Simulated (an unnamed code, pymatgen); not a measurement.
# Powder indexing, worked

The list is the powder pattern of one crystalline phase, taken with neutrons of λ = 2.41 Å. Its formula is AlTlVS4. Its calculated density is 4.14 g/cm³.

The pattern is calculated, not measured: kinematic powder neutron diffraction, constant wavelength, bound coherent scattering lengths of natural elements, Lorentz factor 1/(sin² θ cos θ), nuclear scattering alone (pymatgen; isotropic B of 0.58 Å² (Tl), 0.71 Å² (V), 1.04 Å² (S) and 1.26 Å² (Al)). In this Laue class inequivalent planes fall at the same angle; a line is named by one strong member, which may differ between radiations. Listed are lines of intensity 0.1 or more between 0° and 80°.

```tsv
2θ (°)	d (Å)	I
9.957	13.8856	100.0
19.990	6.9428	5.5
30.181	4.6285	15.7
40.623	3.4714	11.0
44.309	3.1954	41.7
46.332	3.0631	26.9
47.513	2.9912	1.1
50.561	2.8217	54.4
51.431	2.7771	8.1
52.399	2.7293	60.4
56.639	2.5401	8.1
59.018	2.4464	7.0
62.756	2.3143	5.5
64.251	2.2660	9.0
67.092	2.1806	18.1
73.212	2.0208	19.6
74.813	1.9836	4.7
76.490	1.9466	21.0
```

Q: What are the crystal system, the lattice parameters and the possible space groups?

A cell with hexagonal axes accounts for every line: 1/d² = 4(h² + hk + k²)/(3a²) + l²/c². Least squares over the listed lines gives 4/(3a²) = 0.097360 and 1/c² = 0.000576 Å⁻².

| 2θ (°) | 1/d² obs | hkl | 1/d² calc |
| --- | --- | --- | --- |
| 9.957 | 0.00519 | 003 | 0.00519 |
| 19.990 | 0.02075 | 006 | 0.02075 |
| 30.181 | 0.04668 | 009 | 0.04668 |
| 40.623 | 0.08298 | 0 0 12 | 0.08298 |
| 44.309 | 0.09794 | 101 | 0.09794 |
| 46.332 | 0.10658 | 104 | 0.10658 |
| 47.513 | 0.11177 | 015 | 0.11177 |
| 50.561 | 0.12560 | 107 | 0.12560 |
| 51.431 | 0.12966 | 0 0 15 | 0.12966 |
| 52.399 | 0.13424 | 018 | 0.13424 |
| 56.639 | 0.15499 | 1 0 10 | 0.15499 |
| 59.018 | 0.16709 | 0 1 11 | 0.16709 |
| 62.756 | 0.18671 | 0 0 18 | 0.18671 |
| 64.251 | 0.19475 | 1 0 13 | 0.19475 |
| 67.092 | 0.21031 | 0 1 14 | 0.21031 |
| 73.212 | 0.24489 | 1 0 16 | 0.24489 |
| 74.813 | 0.25414 | 0 0 21 | 0.25414 |
| 76.490 | 0.26390 | 0 1 17 | 0.26390 |

Cell: a = 3.7007 Å, c = 41.6568 Å; volume 494.1 Å³.

All indices obey -h+k+l=3n, so the lattice is rhombohedrally centred (R). The space group sets no further condition on zones or rows. Absences alone leave R3, R-3, R32, R3m and R-3m; intensities must choose among them.

Z = ρV/(1.6605 M) = 4.14 × 494.1/(1.6605 × 410.57) = 3.00, so Z = 3.

The structure behind the pattern is AlTlVS4 in R3m (no. 160):

| site | atom | x | y | z |
| --- | --- | --- | --- | --- |
| 3a | Tl | 2/3 | 1/3 | 0.3233 |
| 3a | V | 2/3 | 1/3 | 0.1068 |
| 3a | S | 2/3 | 1/3 | 0.0582 |
| 3a | S | 0 | 0 | 0.2808 |
| 3a | S | 0 | 0 | 0.1261 |
| 3a | S | 2/3 | 1/3 | 0.2057 |
| 3a | Al | 0 | 0 | 0.2289 |

The structure is made up (other elements in a known structure type) and was relaxed with DFT (PBEsol) in that symmetry; it need not be stable.

Run times and hardware (AlTlVS4), all on 4 threads of Arm Neoverse V1, shared host:

| program | run | level | atoms | k-mesh | cutoff | wall time |
| --- | --- | --- | --- | --- | --- | --- |
| pymatgen | neutron powder pattern | – | – | – | – | 1.4 s |
| unnamed code | cell relaxation | PBEsol, spin-polarised | 7 | 8×8×8 | 420 eV | 6.7 min |

[Logs are printed without paths, hosts, clocks, repeated set-up lines and the standing remarks that a program may print on its own settings, such as how far it seeks lower states.]

[A formula made up here can match a known compound.]
